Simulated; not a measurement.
# K(100): dipole of the cell against applied field, fitted and tested on a withheld row

System: K(100), 7 K in the cell. Cell as run: a = 5.230, b = 5.230, c = 33.690 Å, angles 90.0, 90.0, 90.0°, 7 atoms. From the study “How K(100) screens a field”.

Method: plane-wave DFT, PBE, built-in PAW; screening of a field by a metal slab. The program's warnings: xc potential rough in thin density. The atoms are held at bulk positions with the tabulated experimental lattice constant.

Results; the value marked ? is withheld:

```csv
applied field (V/Å),dipole of the cell (e·Å)
-0.1,-0.3156
-0.03,-0.0946
0,0.0000
0.03,?
0.1,0.3156
0.15,0.4739
```

Fit the rows given and predict the dipole of the cell at applied field = 0.03 V/Å.

**Law.** In a weak field the induced dipole is proportional to the field, so the points should lie on a straight line whose intercept is the permanent dipole. In symbols, p = c0 + c1 F, with dipole of the cell in e·Å.

**Fit.** Least squares on 5 rows: the means are 0.024 for F and 0.07586 for the value; the sums about the means are Sxx = 0.04052 and Sxy = 0.12794. So c1 = Sxy/Sxx = 3.15745 and c0 = 0.07586 − c1 × 0.024 = 8.1244e-5.

```csv
applied field (V/Å),computed,fit,computed − fit
-0.1,-0.3156,-0.31566,0.00006
-0.03,-0.0946,-0.09464,0.00004
0,0.0000,0.00008,-0.00008
0.1,0.3156,0.31583,-0.00023
0.15,0.4739,0.47370,0.00020
```

The slope, 3.16 e Å²/V, is the response of the cell; times 14.40 eV Å it is a polarisability volume α of 45.5 Å³. Over the cell's area of 27.35 Å², 4πα/A = 20.9 Å, which in a slab model is d (1 − 1/ε).

**Prediction.** At applied field = 0.03 V/Å the law predicts 0.09480 e·Å. The computed value is 0.0946 e·Å, 0.00020 below the prediction. The row lies between fitted rows, so this is an interpolation. The miss is 1.4 times the rms residual of the fit, 0.00014.

Measured cost of this study's runs, whether or not they are used above (SCF, PBE, K, 7 atoms, k-mesh 10×10×1, cutoff 420 eV): 6 runs, 93 s to 1.8 min each, on 2 threads of Arm Neoverse N1, shared host.

[Logs are printed without paths, hosts, clocks, repeated set-up lines and the standing remarks that a program may print on its own settings, such as how far it seeks lower states.]

[Hosts, paths, dates, database ids (printed as entryN), source tags and the programs' standing remarks are cut or masked in the printed files.]

[Maps of the electrostatic potential energy from the program leave out the sawtooth potential of an applied field or a dipole correction, so their vacuum need not be flat; planar profiles and work functions include it.]
